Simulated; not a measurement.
# The 1T-ZrS2 bilayer (AA) between two gates

Wanted: Fermi level and gate voltage of the 1T-ZrS2 bilayer (AA) as it is charged.

Program: an electronic-structure code. Level of theory: plane-wave DFT, PBE-D3(BJ), built-in PAW. Results are calculated unless marked as measured.

This is a report of a sequence of runs, with most program output left out.

## (1) Starting point

The cell holds 6 atoms: 4 S and 2 Zr. Its edges and angles: a = 3.680 Å, b = 3.680 Å, c = 49.602 Å, α = 90.0°, β = 90.0°, γ = 120.0°. Regions: layer 1: 1T-ZrS2, 3 atoms (2 S and 1 Zr); layer 2: 1T-ZrS2, 3 atoms (2 S and 1 Zr). Vacuum lies along c.

## (2) Relaxation

The starting cell is a guess, so the in-plane lattice and the atoms are relaxed first, with the slab cut off from its images along the normal.

input.yaml

```yaml
crystal:
  lattice:
    - [3.68, 0.0, 0.0]
    - [-1.84, 3.1869734859, 0.0]
    - [0.0, 0.0, 49.6016082617]
  atoms:
    - { symbol: S, position: [0.6666666667, 0.3333333333, 0.4062368279] }
    - { symbol: Zr, position: [0.0, 0.0, 0.4379979365] }
    - { symbol: S, position: [0.3333333333, 0.6666666667, 0.4697590451] }
    - { symbol: S, position: [0.6666666667, 0.3333333333, 0.5302409549] }
    - { symbol: Zr, position: [0.0, 0.0, 0.5620020635] }
    - { symbol: S, position: [0.3333333333, 0.6666666667, 0.5937631721] }
  periodic: [true, true, false]
kpoints:
  mp_grid: { grid: [12, 12, 1] }
hamiltonian:
  xc: pbe
  dispersion: d3bj
scf:
  occupations: { method: fermi_dirac, width: 0.05 }
  convergence: { dr2_threshold: 1.0e-09 }
relax:
  f_tol: 0.004
  max_steps: 90
  cell: {}
output:
  write_potential: true
  write_density: true
  volumetric_format: npy
```

Run with:

```bash
> dft run input.yaml --threads 4 --pin off --max-ram 16384MiB --backend cpu --events-out ev --progress --plain --runs-dir out
```

It took 52 s on 4 threads of Arm Neoverse V1, shared host; peak memory 1.1 GiB; 3.4 min of CPU time.

The steps of the relaxation:

```csv
step,energy less that of the first step (eV),largest force component (eV/Å),volume (Å³)
1,0.0000,1.3619,581.73
2,-0.2567,0.8664,573.08
3,-0.3937,0.0689,572.64
4,-0.3800,0.1535,569.37
5,-0.4002,0.0208,569.99
6,-0.4010,0.0030,569.42
7*,-0.4007,0.0030,569.42
```

Relaxation steps marked * repeat the geometry before them on a plane-wave basis chosen anew for their cell, so energy and pressure can jump there. Relaxation step 4 was tried and not accepted.

Forces are held to the 12 operations that the run works with; a distortion that breaks them can't arise in this run.

```csv
cell as run,before,after,change
a (Å),3.680,3.641,-1.1 %
b (Å),3.680,3.641,-1.1 %
```

The atoms that moved most (Å, along periodic axes as changes of fractional coordinates times the final cell, across vacuum about the mean position):

```csv
atom,dx,dy,dz,length
S1,0.000,0.000,0.316,0.316
S6,0.000,0.000,-0.316,0.316
Zr2,0.000,0.000,0.203,0.203
Zr5,0.000,0.000,-0.203,0.203
S4,0.000,0.000,-0.087,0.087
S3,0.000,0.000,0.087,0.087
```

The relaxed structure:

```xyz
6
Lattice="3.6409 0.0000 0.0000 -1.8204 3.1531 0.0000 0.0000 0.0000 49.6016" Properties=species:S:1:pos:R:3
S     1.8204    1.0510   20.4665
Zr    0.0000    0.0000   21.9283
S     0.0000    2.1020   23.3874
S     1.8204    1.0510   26.2142
Zr    0.0000    0.0000   27.6733
S     0.0000    2.1020   29.1351
```

The lattice constant a goes from 3.680 to 3.641 Å.

## (3) Gated layer, added electrons 0, start network

The slab is cut off from its images along the normal. A charged sheet stands for each gate, the layer takes the opposite charge, and a barrier ahead of the sheet keeps electrons from leaking to it. The uncharged case sets the zero; a dense mesh is needed because few carriers fill a small part of the zone.

The cell differs from the one that the last finished run ended in (c 49.602 → 47.969 Å).

input.yaml

```yaml
crystal:
  lattice:
    - [3.6408520221, 0.0, 0.0]
    - [-1.8204260111, 3.1530703426, 0.0]
    - [0.0, 0.0, 47.968657843]
  atoms:
    - { symbol: S, position: [0.6666666667, 0.3333333333, 0.4096424808] }
    - { symbol: Zr, position: [0.0, 0.0, 0.4401171303] }
    - { symbol: S, position: [0.3333333333, 0.6666666667, 0.4705352223] }
    - { symbol: S, position: [0.6666666667, 0.3333333333, 0.5294647777] }
    - { symbol: Zr, position: [0.0, 0.0, 0.5598828697] }
    - { symbol: S, position: [0.3333333333, 0.6666666667, 0.5903575192] }
  periodic: [true, true, false]
  symmetry: { detect: true }
kpoints:
  mp_grid: { grid: [48, 48, 1] }
  band_path:
    path: [[0, 0, 0], [0.5, 0, 0], [0.33333333, 0.33333333, 0], [0, 0, 0]]
    npoints: 16
hamiltonian:
  xc: pbe
  dispersion: d3bj
scf:
  occupations: { method: fermi_dirac, width: 0.02585 }
  convergence: { dr2_threshold: 1.0e-10 }
output:
  forces: true
  eigenvalues: true
  dos: { projected: true, e_range: [-3, 3], de: 0.01 }
  write_potential: true
  write_density: true
  volumetric_format: npy
  elf: true
external_charges:
  - { charge: 0, barrier: 10, axis: 3, height: 31.819, sigma: 0.25 }
  - { charge: 0, barrier: 10, axis: 3, height: 16.15, sigma: 0.25 }
```

Wall time 2.8 min (4 threads); peak memory 2.7 GiB; 11 min of CPU time.

This step gave:

| Item | Value |
| --- | --- |
| gap on the k-mesh | 1.010 eV |
| gap along the path | 1.010 eV |
| smallest direct gap along the path | 1.644 eV |
| gap, the smaller of path and mesh | 1.010 eV |
| potential beyond the upper barrier and gate, less the barrier, from the Fermi level | 5.874 eV |

Running mean over a fixed 2.5 Å (it still follows the layers) of the planar mean; beyond a gate it holds the 10 eV model barrier. Electron's electrostatic potential energy less the Fermi level against z:

z (Å), electron's electrostatic potential energy less the Fermi level (eV) and a bar from the least value:
```
        4       15.9 ##############################
        5       15.9 ##############################
        6       15.9 ##############################
        7       15.9 ##############################
        8       15.9 ##############################
        9       15.9 ##############################
       10       15.9 ##############################
       11       15.9 ##############################
       12       15.9 ##############################
       13       15.9 ##############################
       14       15.9 ##############################
       15       15.2 #############################
       16       11.5 #########################
       17        7.5 ####################
       18        4.5 ################
       19        0.1 ###########
       20       -6.2 ###
       21       -8.8 
       22       -7.5 ##
       23       -1.2 #########
       24        1.3 ############
       25       -1.3 #########
       26       -7.7 #
       27       -8.8 
       28       -6.0 ###
       29        0.3 ###########
       30        4.6 ################
       31        7.6 ####################
       32       11.6 #########################
       33       15.3 #############################
       34       15.9 ##############################
       35       15.9 ##############################
       36       15.9 ##############################
       37       15.9 ##############################
       38       15.9 ##############################
       39       15.9 ##############################
       40       15.9 ##############################
       41       15.9 ##############################
       42       15.9 ##############################
       43       15.9 ##############################
       44       15.9 ##############################
```

The density of states has structure finer than the step of the table below, so its rows give means over 0.1 eV, whole bins alone (the curve runs from -3 to 1.9 eV). Peaks (eV: height): -2.94: 17.6, -2.83: 13.8, -2.59: 12.5, -2.35: 8.89, -1.87: 8.73, -1.42: 9.16, -0.67: 9.82.

Density of states against energy, zero at the Fermi level of the run, which the smearing sets inside the gap; means over each step:

energy (eV), density of states (states/eV a cell) and a bar:
```
     -2.9       12.0 ##############################
     -2.8       10.3 ##########################
     -2.7        6.8 #################
     -2.6       10.1 #########################
     -2.5        9.5 ########################
     -2.4        4.6 ###########
     -2.3        5.3 #############
     -2.2        2.8 #######
     -2.1        2.8 #######
     -2.0        4.9 ############
     -1.9        6.4 ################
     -1.8        6.0 ###############
     -1.7        5.9 ###############
     -1.6        7.1 ##################
     -1.5        6.5 ################
     -1.4        7.3 ##################
     -1.3        4.9 ############
     -1.2        4.3 ###########
     -1.1        4.9 ############
     -1.0        2.2 ######
     -0.9        2.1 #####
     -0.8        2.2 ######
     -0.7        4.2 ###########
     -0.6        0.5 #
     -0.5        0.2 
     -0.4        0.0 
     -0.3        0.0 
     -0.2        0.0 
     -0.1        0.0 
      0.0        0.0 
      0.1        0.0 
      0.2        0.0 
      0.3        0.0 
      0.4        0.0 
      0.5        0.3 #
      0.6        1.4 ###
      0.7        2.4 ######
      0.8        2.6 ######
      0.9        2.8 #######
      1.0        3.0 ########
      1.1        3.4 ########
      1.2        5.3 #############
      1.3        5.0 #############
      1.4        4.4 ###########
      1.5        4.4 ###########
      1.6        3.5 #########
      1.7        3.3 ########
      1.8        3.2 ########
```

Projected DOS per atom over height of the atomic layer and energy from the Fermi level. Layers: S Zr S S Zr S from below.

Ten even steps from '0' (0.00 states/eV) to '9' (2.11 states/eV), each cell a mean:
```
050050
070070
191191
070070
040040
030030
000000
000000
000000
000000
000000
202202
202202
404404
616616
716617
616616
514415
313313
636636
747747
999999
```
Columns: height of the atomic layer (Å) from 19.6 to 28.3 (not evenly spaced); rows upwards: energy from the Fermi level (eV) from -2.98 to 1.87.

Electronic bands along the path, in eV, zero at the Fermi level of the run, which the smearing sets inside the gap:

```csv
point,band 21,band 22,band 23,band 24,band 25,band 26,band 27,band 28
Γ,-0.59,-0.59,-0.49,-0.49,1.15,1.15,1.18,1.18
halfway,-1.46,-1.32,-1.19,-0.84,0.94,0.98,2.33,2.37
M,-2.02,-1.55,-1.40,-1.37,0.52,0.62,2.94,2.95
halfway,-2.48,-2.22,-1.88,-1.63,1.22,1.37,2.84,2.85
K,-2.31,-2.29,-2.29,-1.95,1.90,1.97,2.54,2.54
halfway,-2.08,-2.06,-1.11,-1.00,1.50,1.61,1.78,1.95
Γ,-0.59,-0.59,-0.49,-0.49,1.15,1.15,1.18,1.18
```

ELF in the ca plane at fractional y = 0.000, with atoms of Zr within 0.2 Å of it. It is the smooth field of the valence electrons, not physical close to the nuclei.

Ten even steps from '0' (0.00) to '9' (0.79), each cell a mean:
```
00000000000000000000006967930000000001795892
00000000000000000012323899622320001231489951
00000000000000001246763233247752004675223324
00000000000000002579997311489973016899621258
00000000000000013689998523699984027999842379
00000000000000013689998422589984016999732369
00000000000000001368884211268862015887421136
00000000000000000134532577424531002453267632
00000000000000000001115999821110000111698972
00000000000000000000007824940000000001882693
```
Columns run along c (16.0 Å, from fractional 0.26 to 0.59 of the cell), rows up along a (3.6 Å). Atoms in or near the plane, at fractional coordinates: Zr at (0.44, 0.00), Zr at (0.56, 0.00).

Electrostatic potential energy in the ca plane at fractional y = 0.000, with atoms of Zr within 0.2 Å of it. With pseudopotentials it is smooth inside the atoms' cores, unlike the true potential.

Values in eV, 6 rows by 16 columns, each cell a mean:
```
 10  10  10   9   1   0  -1  -6 -47 -50  -7  -1  -1 -11 -58 -36
 10  10  10   9   1   0  -1  -4 -16 -17  -5  -1  -2  -6 -19 -13
 10  10  10   9   1   0  -1  -6  -6  -6  -6  -2  -3  -6  -6  -6
 10  10  10   9   1   0  -1  -6  -7  -7  -6  -2  -2  -6  -7  -7
 10  10  10   9   1   0  -1  -5 -25 -26  -5  -1  -1  -7 -31 -19
 10  10  10   9   1   0  -1  -7 -53 -56  -8  -1  -1 -12 -64 -42
```
Columns run along c (16.0 Å, from fractional 0.26 to 0.59 of the cell; values clipped at the 3rd and 97th percentile), rows up along a (3.6 Å). Atoms in or near the plane, at fractional coordinates: Zr at (0.44, 0.00), Zr at (0.56, 0.00).

Valence density in the ca plane at fractional y = 0.000, with atoms of Zr within 0.2 Å of it. It is the smooth field of the valence electrons, not physical close to the nuclei.

Values in e/Å³, 6 rows by 16 columns, each cell a mean:
```
0.0 0.0 0.0 0.0 0.0 0.0 0.0 0.1 2.2 2.4 0.1 0.0 0.0 0.2 3.0 1.6
0.0 0.0 0.0 0.0 0.0 0.0 0.0 0.2 0.5 0.5 0.2 0.1 0.1 0.2 0.6 0.4
0.0 0.0 0.0 0.0 0.0 0.0 0.1 0.3 0.2 0.2 0.4 0.1 0.2 0.4 0.2 0.3
0.0 0.0 0.0 0.0 0.0 0.0 0.1 0.3 0.2 0.2 0.3 0.1 0.1 0.3 0.2 0.3
0.0 0.0 0.0 0.0 0.0 0.0 0.0 0.2 0.9 1.0 0.2 0.0 0.1 0.2 1.2 0.6
0.0 0.0 0.0 0.0 0.0 0.0 0.0 0.1 2.6 2.7 0.1 0.0 0.0 0.3 3.3 1.9
```
Columns run along c (16.0 Å, from fractional 0.26 to 0.59 of the cell), rows up along a (3.6 Å). Atoms in or near the plane, at fractional coordinates: Zr at (0.44, 0.00), Zr at (0.56, 0.00).

The gap, the smaller of path and mesh, is 1.010 eV.

## (4) Gated layer, added electrons 1×10¹³ per cm²

input.yaml, as its differences from that of step 3:

```diff
@@ -14,2 +14,3 @@
   symmetry: { detect: true }
+total_charge: -0.01148
 kpoints:
@@ -28,3 +29,2 @@
   eigenvalues: true
-  dos: { projected: true, e_range: [-3, 3], de: 0.01 }
   write_potential: true
@@ -32,5 +32,6 @@
   volumetric_format: npy
-  elf: true
 external_charges:
   - { charge: 0, barrier: 10, axis: 3, height: 31.819, sigma: 0.25 }
+  - { charge: 0.00574, axis: 3, height: 33.319, sigma: 0.5 }
   - { charge: 0, barrier: 10, axis: 3, height: 16.15, sigma: 0.25 }
+  - { charge: 0.00574, axis: 3, height: 14.65, sigma: 0.5 }
```

The job ended after 3.1 min (4 threads; peak memory 2.7 GiB).

This step gave:

```yaml
energy_at_zero_smearing: -11987.0855 eV
potential_beyond_the_upper_barrier_and_gate_less_the_barrier_from_the_fermi_level: 5.005 eV
```

Electronic bands along the path, in eV, zero at the Fermi level:

```csv
point,band 21,band 22,band 23,band 24,band 25,band 26,band 27,band 28
Γ,-1.09,-1.09,-0.99,-0.99,0.65,0.65,0.68,0.68
halfway,-1.96,-1.82,-1.70,-1.34,0.43,0.48,1.83,1.87
M,-2.53,-2.05,-1.91,-1.87,0.02,0.12,2.44,2.45
halfway,-2.98,-2.72,-2.39,-2.13,0.72,0.87,2.34,2.35
K,-2.81,-2.79,-2.79,-2.45,1.41,1.47,2.04,2.04
halfway,-2.59,-2.56,-1.61,-1.51,1.00,1.11,1.28,1.45
Γ,-1.09,-1.09,-0.99,-0.99,0.65,0.65,0.68,0.68
```

Against the uncharged case this takes +0.87 V.

## (5) Gated layer, added electrons 3×10¹³ per cm²

input.yaml, as its differences from that of step 4:

```diff
@@ -14,3 +14,3 @@
   symmetry: { detect: true }
-total_charge: -0.01148
+total_charge: -0.03444
 kpoints:
@@ -34,4 +34,4 @@
   - { charge: 0, barrier: 10, axis: 3, height: 31.819, sigma: 0.25 }
-  - { charge: 0.00574, axis: 3, height: 33.319, sigma: 0.5 }
+  - { charge: 0.01722, axis: 3, height: 33.319, sigma: 0.5 }
   - { charge: 0, barrier: 10, axis: 3, height: 16.15, sigma: 0.25 }
-  - { charge: 0.00574, axis: 3, height: 14.65, sigma: 0.5 }
+  - { charge: 0.01722, axis: 3, height: 14.65, sigma: 0.5 }
```

Wall time 3 min (4 threads); peak memory 2.7 GiB; 12 min of CPU time.

Electronic bands along the path, in eV, zero at the Fermi level:

```csv
point,band 21,band 22,band 23,band 24,band 25,band 26,band 27,band 28
Γ,-1.13,-1.13,-1.03,-1.03,0.62,0.62,0.65,0.65
halfway,-2.00,-1.86,-1.74,-1.39,0.40,0.44,1.80,1.84
M,-2.58,-2.09,-1.95,-1.91,-0.02,0.08,2.41,2.42
halfway,-3.02,-2.76,-2.43,-2.18,0.68,0.83,2.31,2.31
K,-2.85,-2.83,-2.83,-2.49,1.37,1.44,2.01,2.01
halfway,-2.63,-2.59,-1.66,-1.55,0.97,1.07,1.24,1.41
Γ,-1.13,-1.13,-1.03,-1.03,0.62,0.62,0.65,0.65
```

Against the uncharged case this takes +1.64 V.

## (6) Gated layer, added electrons 6×10¹³ per cm²

input.yaml, as its differences from that of step 5:

```diff
@@ -14,3 +14,3 @@
   symmetry: { detect: true }
-total_charge: -0.03444
+total_charge: -0.06888
 kpoints:
@@ -34,4 +34,4 @@
   - { charge: 0, barrier: 10, axis: 3, height: 31.819, sigma: 0.25 }
-  - { charge: 0.01722, axis: 3, height: 33.319, sigma: 0.5 }
+  - { charge: 0.03444, axis: 3, height: 33.319, sigma: 0.5 }
   - { charge: 0, barrier: 10, axis: 3, height: 16.15, sigma: 0.25 }
-  - { charge: 0.01722, axis: 3, height: 14.65, sigma: 0.5 }
+  - { charge: 0.03444, axis: 3, height: 14.65, sigma: 0.5 }
```

It took 3 min on 4 threads; peak memory 2.8 GiB.

Against the uncharged case this takes +2.77 V.

## (7) Gated layer, added electrons 10×10¹³ per cm²

input.yaml, as its differences from that of step 6:

```diff
@@ -14,3 +14,3 @@
   symmetry: { detect: true }
-total_charge: -0.06888
+total_charge: -0.114798
 kpoints:
@@ -34,4 +34,4 @@
   - { charge: 0, barrier: 10, axis: 3, height: 31.819, sigma: 0.25 }
-  - { charge: 0.03444, axis: 3, height: 33.319, sigma: 0.5 }
+  - { charge: 0.057399, axis: 3, height: 33.319, sigma: 0.5 }
   - { charge: 0, barrier: 10, axis: 3, height: 16.15, sigma: 0.25 }
-  - { charge: 0.03444, axis: 3, height: 14.65, sigma: 0.5 }
+  - { charge: 0.057399, axis: 3, height: 14.65, sigma: 0.5 }
```

The job ended after 2.9 min (4 threads; peak memory 2.7 GiB).

Running mean over a fixed 2.5 Å (it still follows the layers) of the planar mean; beyond a gate it holds the 10 eV model barrier. Electron's electrostatic potential energy less the Fermi level against z:

```csv
z (Å),electron's electrostatic potential energy less the Fermi level (eV)
4,11.6
6,11.6
8,11.6
10,11.6
12,11.6
14,11.7
16,8.46
18,3.15
20,-6.82
22,-8.10
24,0.721
26,-8.24
28,-6.61
30,3.24
32,8.55
34,11.7
36,11.6
38,11.6
40,11.6
42,11.6
44,11.6
```

Against the uncharged case this takes +4.25 V.

## (8) Gated layer, added electrons -1×10¹³ per cm²

input.yaml, as its differences from that of step 7:

```diff
@@ -14,3 +14,3 @@
   symmetry: { detect: true }
-total_charge: -0.114798
+total_charge: 0.01148
 kpoints:
@@ -34,4 +34,4 @@
   - { charge: 0, barrier: 10, axis: 3, height: 31.819, sigma: 0.25 }
-  - { charge: 0.057399, axis: 3, height: 33.319, sigma: 0.5 }
+  - { charge: -0.00574, axis: 3, height: 33.319, sigma: 0.5 }
   - { charge: 0, barrier: 10, axis: 3, height: 16.15, sigma: 0.25 }
-  - { charge: 0.057399, axis: 3, height: 14.65, sigma: 0.5 }
+  - { charge: -0.00574, axis: 3, height: 14.65, sigma: 0.5 }
```

Run time: 3.1 min. Hardware: 4 threads; peak memory 2.7 GiB.

The electronic bands at the labelled points (eV, zero at the Fermi level):

```csv
point,band 21,band 22,band 23,band 24,band 25,band 26,band 27,band 28
Γ,-0.07,-0.07,0.02,0.02,1.67,1.67,1.69,1.69
halfway,-0.94,-0.80,-0.67,-0.32,1.45,1.49,2.85,2.89
M,-1.50,-1.03,-0.88,-0.86,1.04,1.14,3.46,3.47
halfway,-1.96,-1.70,-1.36,-1.11,1.74,1.88,3.36,3.36
K,-1.79,-1.77,-1.77,-1.44,2.42,2.48,3.06,3.06
halfway,-1.57,-1.54,-0.59,-0.49,2.02,2.13,2.30,2.47
Γ,-0.07,-0.07,0.02,0.02,1.67,1.67,1.69,1.69
```

Against the uncharged case this takes -0.88 V.

## (9) Gated layer, added electrons -3×10¹³ per cm²

input.yaml, as its differences from that of step 8:

```diff
@@ -14,3 +14,3 @@
   symmetry: { detect: true }
-total_charge: 0.01148
+total_charge: 0.03444
 kpoints:
@@ -34,4 +34,4 @@
   - { charge: 0, barrier: 10, axis: 3, height: 31.819, sigma: 0.25 }
-  - { charge: -0.00574, axis: 3, height: 33.319, sigma: 0.5 }
+  - { charge: -0.01722, axis: 3, height: 33.319, sigma: 0.5 }
   - { charge: 0, barrier: 10, axis: 3, height: 16.15, sigma: 0.25 }
-  - { charge: -0.00574, axis: 3, height: 14.65, sigma: 0.5 }
+  - { charge: -0.01722, axis: 3, height: 14.65, sigma: 0.5 }
```

Wall time 3 min (4 threads); peak memory 2.7 GiB.

The electronic bands at the labelled points (eV, zero at the Fermi level):

```csv
point,band 21,band 22,band 23,band 24,band 25,band 26,band 27,band 28
Γ,-0.02,-0.02,0.08,0.08,1.72,1.72,1.75,1.75
halfway,-0.89,-0.75,-0.61,-0.26,1.51,1.55,2.90,2.94
M,-1.43,-0.98,-0.82,-0.80,1.10,1.19,3.51,3.52
halfway,-1.90,-1.65,-1.31,-1.05,1.80,1.94,3.42,3.42
K,-1.73,-1.71,-1.71,-1.38,2.48,2.54,3.12,3.12
halfway,-1.51,-1.49,-0.53,-0.43,2.08,2.19,2.36,2.52
Γ,-0.02,-0.02,0.08,0.08,1.72,1.72,1.75,1.75
```

Against the uncharged case this takes -1.68 V.

(Part 1 of 2 ends here.)

[Logs are printed without paths, hosts, clocks, repeated set-up lines and the standing remarks that a program may print on its own settings, such as how far it seeks lower states.]

[Hosts, paths, dates, database ids (printed as entryN), source tags and the programs' standing remarks are cut or masked in the printed files.]

[Maps of the electrostatic potential energy from the program leave out the sawtooth potential of an applied field or a dipole correction, so their vacuum need not be flat; planar profiles and work functions include it.]

[The density of states shown here was stored with 400 of the rows of the run's finer table, so its peaks can read low, often by over a quarter, or be missed, and its means over a window can be off by a tenth or more.]
